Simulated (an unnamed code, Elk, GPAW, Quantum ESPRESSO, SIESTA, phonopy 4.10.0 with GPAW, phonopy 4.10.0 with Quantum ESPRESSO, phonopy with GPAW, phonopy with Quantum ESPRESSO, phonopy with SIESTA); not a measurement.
# NaBe3 (Fm-3m): frozen phonons in the unit cell

Wanted: relaxed cell and Γ modes of NaBe3 (Fm-3m), from more than one program.

Main program and level: Quantum ESPRESSO 7.5; DFT PBE, scalar-relativistic, plane waves, JTH PAW pseudopotentials (first level).

This is a report of a sequence of runs, with most program output left out.

The structure was built from a prototype and need not be the compound's stable phase.

**1. The structure**

Symmetry: Fm-3m, No. 225, cubic system. Conventional cell: a = 6.164 Å, b = 6.164 Å, c = 6.164 Å, α = 90.00°, β = 90.00°, γ = 90.00°. Nearest to Na lie 8 Be at 2.67 Å. Nearest to Be lie 8 Be at 2.67 Å. Be has 4 Be at 2.67 Å and 4 Na at 2.67 Å nearest. Farther neighbours are not listed.

Structure file:

```cif
data_structure
_symmetry_space_group_name_H-M 'P 1'
_symmetry_Int_Tables_number 1
_cell_length_a 4.3589
_cell_length_b 4.3589
_cell_length_c 4.3589
_cell_angle_alpha 60.000
_cell_angle_beta 60.000
_cell_angle_gamma 60.000
_cell_volume 58.56
loop_
_atom_site_label
_atom_site_type_symbol
_atom_site_fract_x
_atom_site_fract_y
_atom_site_fract_z
_atom_site_occupancy
Na1 Na 0.00000 0.00000 0.00000 1
Be2 Be 0.50000 0.50000 0.50000 1
Be3 Be 0.75000 0.75000 0.75000 1
Be4 Be 0.25000 0.25000 0.25000 1
```

**2. A probe with smearing**

A cheap run with smearing and empty bands tells whether the crystal has a gap, which sets the smearing width and the k meshes later on.

This step: DFT PBE, scalar-relativistic, plane waves, PAW; PAW set soft_1 (unnamed code).

input.yaml reads:

```yaml
crystal:
  lattice:
    - [-3.08217309, 0.0, 3.08217309]
    - [0.0, 3.08217309, 3.08217309]
    - [-3.08217309, 3.08217309, 0.0]
  atoms:
    - { symbol: Na, position: [0.0, 0.0, 0.0] }
    - { symbol: Be, position: [0.5, 0.5, 0.5] }
    - { symbol: Be, position: [0.75, 0.75, 0.75] }
    - { symbol: Be, position: [0.25, 0.25, 0.25] }
kpoints:
  mp_grid: { grid: [6, 6, 6] }
hamiltonian:
  xc: pbe
  pseudopotentials: { kind: paw, paw: { folder: soft_1 } }
scf:
  occupations: { method: gaussian, width: 0.1 }
output:
  forces: true
  stress: true
  eigenvalues: true
```

The run is started by

```console
dft run input.yaml --threads 2 --pin off --max-ram 5120MiB --backend cpu --events-out ev --progress --plain --runs-dir out
```

The job ended after 4.5 s (2 threads of Intel Xeon Platinum 8259CL at 2.50GHz (Skylake/Cascade Lake), shared host; peak memory 0.34 GiB).

Numbers from this step:

```yaml
pressure: -9.059 GPa
volume_per_atom: 14.64 Å³
gap_on_the_k_mesh: 0 eV
```

No gap opens on this mesh, so smearing is kept; the start stands at -9.1 GPa.

**3. The level's own cell, Quantum ESPRESSO PBE**

A level has its own equilibrium cell, which is sought here; levels that aren't relaxed below take the first one's cell. Plane waves with JTH PAW potentials: the basis doesn't move with the atoms and converges with the cutoff.

This step: DFT PBE, scalar-relativistic, plane waves, JTH PAW pseudopotentials (Quantum ESPRESSO 7.5).

relax.py reads:

```python
import os
import numpy as np
from ase.io import read, write
from ase.calculators.espresso import Espresso, EspressoProfile
from ase.constraints import FixSymmetry
from ase.optimize import BFGS
from ase.filters import FrechetCellFilter

def calculator(label):
    return Espresso(profile=EspressoProfile(command='mpirun -n 2 pw.x -nk 2', pseudo_dir=os.path.abspath('pseudo')), directory=label,
                    pseudopotentials={'Na': 'Na.upf', 'Be': 'Be.upf'}, kpts=(12, 12, 12),
                    input_data=dict(ecutwfc=68.0, ecutrho=340.0, occupations='smearing', smearing='fd', degauss=0.00735, conv_thr=1e-10,
                                    mixing_beta=0.7, electron_maxstep=200, tprnfor=True, tstress=True))

atoms = read('POSCAR')
atoms.set_constraint(FixSymmetry(atoms, symprec=1e-3))
atoms.calc = calculator('relax')
opt = BFGS(FrechetCellFilter(atoms), trajectory='relax.traj')
if not opt.run(fmax=0.002, steps=80):
    raise RuntimeError('relaxation not converged')
print('cell', atoms.cell.cellpar().round(4), 'volume per atom', round(atoms.get_volume() / len(atoms), 4))
```

POSCAR reads:

```
Na Be
 1.0000000000000000
    -3.0821730899999999    0.0000000000000000    3.0821730899999999
     0.0000000000000000    3.0821730899999999    3.0821730899999999
    -3.0821730899999999    3.0821730899999999    0.0000000000000000
 Na  Be 
   1   3
Direct
 -0.0000000000000000  0.0000000000000000 -0.0000000000000000
  0.5000000000000000  0.5000000000000000  0.5000000000000000
  0.7500000000000000  0.7500000000000000  0.7500000000000000
  0.2500000000000000  0.2500000000000000  0.2500000000000000
```

The run is started by

```console
python relax.py
```

The steps of the relaxation:

| step | energy less that of the first step (eV) | volume (Å³) |
| --- | --- | --- |
| 1 | 0.0000 | 58.56 |
| 2 | -0.0274 | 58.05 |
| 3 | -0.3223 | 49.97 |
| 4 | -0.3355 | 47.60 |
| 5 | -0.3364 | 47.98 |

| conventional cell, symmetrised | before | after | change |
| --- | --- | --- | --- |
| a (Å) | 6.164 | 5.768 | -6.4 % |
| b (Å) | 6.164 | 5.768 | -6.4 % |
| c (Å) | 6.164 | 5.768 | -6.4 % |
| volume (Å³/atom) | 14.64 | 11.99 | -18.1 % |

The relaxed structure:

```
CELL_PARAMETERS angstrom
-2.88409 0.00000 2.88409
0.00000 2.88409 2.88409
-2.88409 2.88409 0.00000
ATOMIC_POSITIONS crystal
Na 0.00000 0.00000 0.00000
Be 0.50000 0.50000 0.50000
Be 0.75000 0.75000 0.75000
Be 0.25000 0.25000 0.25000
```

Numbers from this step:

| Quantity | Value |
| --- | --- |
| volume per atom | 11.99 Å³ |

The cutoff is raised for this step, since the stress converges more slowly than the forces and a low one would shrink the cell.

**4. Forces on displaced atoms, Quantum ESPRESSO PBE (own cell)**

At the zone centre all cells move alike, so single atoms of the unit cell are moved, by 0.02 Å along the few directions that symmetry leaves unlike.

forces.py reads:

```python
import os
import numpy as np
from ase.io import read, write
from ase.calculators.espresso import Espresso, EspressoProfile
from glob import glob

def calculator(label):
    return Espresso(profile=EspressoProfile(command='mpirun -n 2 pw.x -nk 2', pseudo_dir=os.path.abspath('pseudo')), directory=label,
                    pseudopotentials={'Na': 'Na.upf', 'Be': 'Be.upf'}, kpts=(12, 12, 12),
                    input_data=dict(ecutwfc=50.0, ecutrho=250.0, occupations='smearing', smearing='fd', degauss=0.00735, conv_thr=1e-10,
                                    mixing_beta=0.7, electron_maxstep=200, tprnfor=True, tstress=False))

forces = []
for name in sorted(glob('POSCAR-*')):
    atoms = read(name, format='vasp')
    atoms.calc = calculator(name.replace('POSCAR', 'disp'))
    forces.append(atoms.get_forces())
    print(name, 'energy', round(atoms.get_potential_energy(), 6), 'eV  largest force', round(float(abs(forces[-1]).max()), 5), 'eV/A', flush=True)
np.save('forces.npy', np.array(forces))
```

POSCAR reads:

```
Na Be
 1.0000000000000000
    -2.8840924999999986    0.0000000000000000    2.8840924999999986
     0.0000000000000000    2.8840924999999982    2.8840924999999986
    -2.8840924999999986    2.8840924999999982    0.0000000000000000
 Na  Be 
   1   3
Direct
 -0.0000000000000000  0.0000000000000000  0.0000000000000000
  0.5000000000000000  0.5000000000000000  0.5000000000000000
  0.7500000000000001  0.7500000000000001  0.7500000000000001
  0.2500000000000000  0.2500000000000000  0.2500000000000000
```

displace.py reads:

```python
import phonopy
from phonopy.interface.calculator import read_crystal_structure, write_supercells_with_displacements

cell, info = read_crystal_structure('POSCAR', interface_mode='vasp')
ph = phonopy.Phonopy(cell, supercell_matrix=[1, 1, 1], primitive_matrix='P')
ph.generate_displacements(distance=0.02)
write_supercells_with_displacements('vasp', ph.supercell, ph.supercells_with_displacements)
ph.save('phonopy_disp.yaml')
print(len(ph.supercells_with_displacements), 'displaced supercells of', len(ph.supercell), 'atoms')
```

The run is started by

```console
python displace.py
python forces.py
```

The largest force components lie between 0.044 and 0.10 eV/Å. The forces are taken at 50 Ry, well under the cutoff of the relaxation, so they carry a larger basis error.

**5. From forces to phonons, Quantum ESPRESSO PBE (own cell)**

Forces over shifts give the constants, symmetry fills in the rest, and the drift of the forces is removed so that the acoustic modes vanish at Γ.

phonons.py reads:

```python
import numpy as np
import phonopy

ph = phonopy.load('phonopy_disp.yaml', produce_fc=False, is_nac=False)
f = np.load('forces.npy')
ph.forces = f - f.mean(axis=1, keepdims=True)
ph.produce_force_constants()
ph.symmetrize_force_constants()
ph.run_qpoints([[0, 0, 0]])
print('THz', np.round(ph.qpoints.frequencies[0], 3))
ph.set_irreps([0, 0, 0], degeneracy_tolerance=0.05)
ph.show_irreps()
```

The run is started by

```console
python phonons.py
```

Numbers from this step:

```yaml
highest_optical_zone_centre_mode_no_lo_to_term: 434.4 cm⁻¹
lowest_optical_zone_centre_mode: 221.4 cm⁻¹
```

No LO-TO term; unit eigenvectors of the mass-weighted matrix. The modes at Γ (shares of kinetic energy by element, %):

| mode | frequency (cm⁻¹) | symmetry | Na % | Be % |
| --- | --- | --- | --- | --- |
| 1 | 0.0 | T1u | 46 | 54 |
| 2 | 0.0 | T1u | 46 | 54 |
| 3 | 0.0 | T1u | 46 | 54 |
| 4 | 221.4 | T2g | 0 | 100 |
| 5 | 221.4 | T2g | 0 | 100 |
| 6 | 221.4 | T2g | 0 | 100 |
| 7 | 349.7 | T1u | 22 | 78 |
| 8 | 349.7 | T1u | 22 | 78 |
| 9 | 349.7 | T1u | 22 | 78 |
| 10 | 434.4 | T1u | 32 | 68 |
| 11 | 434.4 | T1u | 32 | 68 |
| 12 | 434.4 | T1u | 32 | 68 |

Displacements in mode 6 (221.4 cm⁻¹), the largest set to 1:
```
Na1  0.00  0.00  0.00
Be2  0.00  0.00  0.00
Be3 -0.05  0.19  1.00
Be4  0.05 -0.19 -1.00
```

Displacements in mode 10 (434.4 cm⁻¹), the largest set to 1:
```
Na1  0.00  0.14  0.63
Be2  0.00  0.08  0.39
Be3  0.00 -0.22 -1.00
Be4  0.00 -0.22 -1.00
```

The lowest optical mode at Γ lies at 221 cm⁻¹.

**6. The level's own cell, GPAW PBE**

A level has its own equilibrium cell, which is sought here; levels that aren't relaxed below take the first one's cell. Plane waves don't move with the atoms and converge with the cutoff; the PAW setups add fixed atomic parts.

This step: DFT PBE, scalar-relativistic, plane waves, GPAW PAW setups (GPAW 26.7.0).

relax.py reads:

```python
import os
import numpy as np
from ase.io import read, write
from gpaw import GPAW, PW, FermiDirac
from ase.constraints import FixSymmetry
from ase.optimize import BFGS
from ase.filters import FrechetCellFilter

def calculator(label):
    return GPAW(mode=PW(850), xc='PBE', kpts={'size': (12, 12, 12), 'gamma': True}, occupations=FermiDirac(0.1),
                convergence={'forces': 1e-4, 'density': 1e-7}, maxiter=200, txt=label + '.txt')

atoms = read('POSCAR')
atoms.set_constraint(FixSymmetry(atoms, symprec=1e-3))
atoms.calc = calculator('relax')
opt = BFGS(FrechetCellFilter(atoms), trajectory='relax.traj')
if not opt.run(fmax=0.002, steps=80):
    raise RuntimeError('relaxation not converged')
print('cell', atoms.cell.cellpar().round(4), 'volume per atom', round(atoms.get_volume() / len(atoms), 4))
```

POSCAR is that of step 4.

The run is started by

```console
mpirun -n 2 gpaw python relax.py
```

Little changed from the start: no atom moved by 0.005 Å and no cell edge by 0.1 %.

Numbers from this step:

```
volume per atom : 12.02 Å³
```

Its volume is 0.2 % above that of the first level. The cutoff is raised for this step, since the stress converges more slowly than the forces and a low one would shrink the cell.

**7. Forces on displaced atoms, GPAW PBE (own cell)**

forces.py reads:

```python
import os
import numpy as np
from ase.io import read, write
from gpaw import GPAW, PW, FermiDirac
from glob import glob
from ase.parallel import parprint, world

def calculator(label):
    return GPAW(mode=PW(650), xc='PBE', kpts={'size': (12, 12, 12), 'gamma': True}, occupations=FermiDirac(0.1),
                convergence={'forces': 1e-4, 'density': 1e-7}, maxiter=200, txt=label + '.txt')

forces = []
for name in sorted(glob('POSCAR-*')):
    atoms = read(name, format='vasp')
    atoms.calc = calculator(name.replace('POSCAR', 'disp'))
    forces.append(atoms.get_forces())
    parprint(name, 'energy', round(atoms.get_potential_energy(), 6), 'eV  largest force', round(float(abs(forces[-1]).max()), 5), 'eV/A', flush=True)
if world.rank == 0:
    np.save('forces.npy', np.array(forces))
```

POSCAR reads:

```
Na Be
 1.0000000000000000
    -2.8858910000000000    0.0000000000000000    2.8858910000000004
     0.0000000000000000    2.8858910000000022    2.8858909999999995
    -2.8858910000000000    2.8858910000000026    0.0000000000000000
 Na  Be 
   1   3
Direct
  0.0000000000000000  0.0000000000000000 -0.0000000000000000
  0.5000000000000000  0.5000000000000000  0.5000000000000001
  0.7500000000000000  0.7499999999999999  0.7500000000000000
  0.2500000000000000  0.2500000000000000  0.2500000000000001
```

displace.py is that of step 4.

The run is started by

```console
python displace.py
mpirun -n 2 gpaw python forces.py
```

Numbers from this step:

```
net force left over, by displaced cell : 1.00e-5, 0, 0 eV/Å
```

The largest force components lie between 0.041 and 0.10 eV/Å. The forces are taken at 650 eV, well under the cutoff of the relaxation, so they carry a larger basis error.

**8. From forces to phonons, GPAW PBE (own cell)**

phonons.py is that of step 5.

The run is started by

```console
python phonons.py
```

Numbers from this step:

* highest optical zone-centre mode (no LO-TO term): 425.5 cm⁻¹
* lowest optical zone-centre mode: 172.1 cm⁻¹

No LO-TO term; unit eigenvectors of the mass-weighted matrix. Modes at Γ, with each element's share of the kinetic energy:

| mode | frequency (cm⁻¹) | symmetry | Na % | Be % |
| --- | --- | --- | --- | --- |
| 1 | 0.0 | T1u | 46 | 54 |
| 2 | 0.0 | T1u | 46 | 54 |
| 3 | 0.0 | T1u | 46 | 54 |
| 4 | 172.1 | T2g | 0 | 100 |
| 5 | 172.1 | T2g | 0 | 100 |
| 6 | 172.1 | T2g | 0 | 100 |
| 7 | 335.5 | T1u | 18 | 82 |
| 8 | 335.5 | T1u | 18 | 82 |
| 9 | 335.5 | T1u | 18 | 82 |
| 10 | 425.5 | T1u | 36 | 64 |
| 11 | 425.5 | T1u | 36 | 64 |
| 12 | 425.5 | T1u | 36 | 64 |

Displacements in mode 5 (172.1 cm⁻¹), the largest set to 1:
```
Na1  0.00  0.00  0.00
Be2  0.00  0.00  0.00
Be3  0.67 -1.00 -0.15
Be4 -0.67  1.00  0.15
```

Displacements in mode 11 (425.5 cm⁻¹), the largest set to 1:
```
Na1  0.00 -0.08  0.68
Be2  0.00 -0.03  0.27
Be3  0.00  0.12 -1.00
Be4  0.00  0.12 -1.00
```

The highest optical mode goes from 434 cm⁻¹ in the first level to 425 cm⁻¹, in a cell 0.2 % larger, which alone would push it that way.

**9. Side by side: Quantum ESPRESSO PBE JTH PAW 50 (own cell) and GPAW PBE 650 (own cell)**

Both runs label their modes, so like is set beside like.

Worked out from the results:

| Item | Value |
| --- | --- |
| root-mean-square difference | 30.11 cm⁻¹ |
| largest difference | 49.36 cm⁻¹ |

Optical modes, paired by symmetry label. Frequencies side by side, by row:

| q (reciprocal lattice) | mode | Quantum ESPRESSO PBE JTH PAW 50 (own cell) (cm⁻¹) | GPAW PBE 650 (own cell) (cm⁻¹) |
| --- | --- | --- | --- |
| 0 0 0 | 4 | 221.4 | 172.1 |
| 0 0 0 | 5 | 221.4 | 172.1 |
| 0 0 0 | 6 | 221.4 | 172.1 |
| 0 0 0 | 7 | 349.7 | 335.5 |
| 0 0 0 | 8 | 349.7 | 335.5 |
| 0 0 0 | 9 | 349.7 | 335.5 |
| 0 0 0 | 10 | 434.4 | 425.5 |
| 0 0 0 | 11 | 434.4 | 425.5 |
| 0 0 0 | 12 | 434.4 | 425.5 |

The largest difference on the solved modes is 49.4 cm⁻¹, 11 % of the first level's highest frequency, on a mode that goes from 221 to 172 cm⁻¹.

**10. Displaced cells, SIESTA PBE TZP**

Strictly confined atomic orbitals (TZP) keep the basis small; forces then carry an error of the basis and a ripple from the real-space grid.

This step: DFT PBE, numerical atomic orbitals (TZP), PseudoDojo norm-conserving pseudopotentials converted to PSML (SIESTA 5.4.2).

forces.py reads:

```python
import os
import numpy as np
from ase.io import read, write
from ase.units import Rydberg
from ase.calculators.siesta import Siesta
from ase.calculators.siesta.parameters import Species
from glob import glob

def calculator(label):
    return Siesta(label='siesta', directory=label, command='mpirun -n 2 siesta < PREFIX.fdf > PREFIX.out', xc='PBE', basis_set='TZP',
                  energy_shift=0.002 * Rydberg, mesh_cutoff=800 * Rydberg, spin='non-polarized', pseudo_path=os.path.abspath('pseudo'), symlink_pseudos=True,
                  species=[Species(symbol=e, basis_set='TZP', pseudopotential=e + '.psml') for e in ['Na', 'Be']],
                  fdf_arguments={'kgrid.MonkhorstPack': ['12 0 0 0.0', '0 12 0 0.0', '0 0 12 0.0'], 'SCF.DM.Tolerance': 1e-6, 'MaxSCFIterations': 200, 'SCF.MustConverge': True,
                                 'ElectronicTemperature': '0.1 eV', 'SCF.Mixer.Weight': 0.2, 'SCF.Mixer.History': 8, 'Diag.ParallelOverK': True, 'PAO.Polarization.NonPerturbative': True,
                                 'Grid.CellSampling': ['0.5 0.5 0.0', '0.5 0.0 0.5', '0.0 0.5 0.5']})

forces = []
for name in sorted(glob('POSCAR-*')):
    atoms = read(name, format='vasp')
    atoms.calc = calculator(name.replace('POSCAR', 'disp'))
    forces.append(atoms.get_forces())
    print(name, 'energy', round(atoms.get_potential_energy(), 6), 'eV  largest force', round(float(abs(forces[-1]).max()), 5), 'eV/A', flush=True)
np.save('forces.npy', np.array(forces))
```

POSCAR reads:

```
Na Be
 1.0000000000000000
    -2.8840924999999986    0.0000000000000000    2.8840924999999986
     0.0000000000000000    2.8840924999999982    2.8840924999999986
    -2.8840924999999986    2.8840924999999982    0.0000000000000000
 Na  Be 
   1   3
Direct
 -0.0000000000000000  0.0000000000000000  0.0000000000000000
  0.5000000000000000  0.5000000000000000  0.5000000000000000
  0.7500000000000001  0.7500000000000001  0.7500000000000001
  0.2500000000000000  0.2500000000000000  0.2500000000000000
```

displace.py is that of step 7.

The run is started by

```console
python displace.py
python forces.py
```

Numbers from this step:

| Item | Value |
| --- | --- |
| net force left over, by displaced cell | 0.00277, 6.10e-4, 4.90e-4 eV/Å |

The largest force components lie between 0.044 and 0.11 eV/Å.

(Continued in part 2 of 2.)

[Host names and launcher messages were left out of these logs when they were recorded.]

[Logs are printed without paths, hosts, clocks, repeated set-up lines and the standing remarks that a program may print on its own settings, such as how far it seeks lower states.]

[Hosts, paths, dates, database ids (printed as entryN), source tags and the programs' standing remarks are cut or masked in the printed files.]
